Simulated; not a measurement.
Records of electronic-structure calculations.

**Simulated STM of Cu(110)-(3x1)-In surface alloy**

The cell holds 15 atoms: 14 Cu and 1 In. Its edges and angles: a = 3.610 Å, b = 7.658 Å, c = 22.565 Å, α = 90.0°, β = 90.0°, γ = 90.0°. Vacuum lies along c.

| Quantity | Value |
| --- | --- |
| method | plane-wave DFT, PBEsol, built-in PAW; Tersoff-Hamann images (and 1 further level or step) |
| program | unnamed code |
| settings of one run | cutoff 420 eV, 16×8×1 k-mesh, Fermi-Dirac occupations, smearing width 0.05 eV, surface Cu(110)-(3x1)-In surface alloy, biases (-0.1, -0.5, -1, 0.1, 0.5, 1) V, heights (2.5, 4) Å |
| cost | 4 runs, 8.4 min in all on 4 threads of Arm Neoverse V2, shared host (the runs of this entry) |
| notes | The program’s warnings: xc potential rough in thin density. Windows of 0.1 eV or less hold few states of the mesh, so their images are sensitive to sampling. The in-plane cell was held at the value typed in, not relaxed. Spin-orbit coupling is left out, which matters for the bands of elements this heavy. |
| work function | 4.22 eV |
| filled states, sample bias -0.1 V, setpoint the mean density at 4 Å | corrugation 1.3 Å, highest over In |
| filled states, sample bias -0.5 V, setpoint the mean density at 2.5 Å | corrugation 1.2 Å, highest over In |
| filled states, sample bias -0.5 V, setpoint the mean density at 4 Å | corrugation 0.97 Å, highest over In |
| filled states, sample bias -1 V, setpoint the mean density at 2.5 Å | corrugation 0.85 Å, highest over In |
| filled states, sample bias -1 V, setpoint the mean density at 4 Å | corrugation 0.62 Å, highest over In |
| empty states, sample bias +0.1 V, setpoint the mean density at 2.5 Å | corrugation 1.2 Å, highest over In |
| empty states, sample bias +0.1 V, setpoint the mean density at 4 Å | corrugation 1.1 Å, highest over In |
| empty states, sample bias +0.5 V, setpoint the mean density at 2.5 Å | corrugation 1.4 Å, highest over In |
| empty states, sample bias +0.5 V, setpoint the mean density at 4 Å | corrugation 0.94 Å, highest over In |
| empty states, sample bias +1 V, setpoint the mean density at 2.5 Å | corrugation 1.3 Å, highest over In |
| empty states, sample bias +1 V, setpoint the mean density at 4 Å | corrugation 0.86 Å, highest over In |

The bright spots lie over In in the filled states and over In in the empty states, with corrugations from 0.62 to 1.4 Å. Between 3 and 5 Å the density falls as exp(−2κz) with κ from 1.04 to 1.21 Å⁻¹, so the current drops by a factor of 8.0 to 11 per ångström.

[Hosts, paths, dates, database ids (printed as entryN), source tags and the programs' standing remarks are cut or masked in the printed files.]
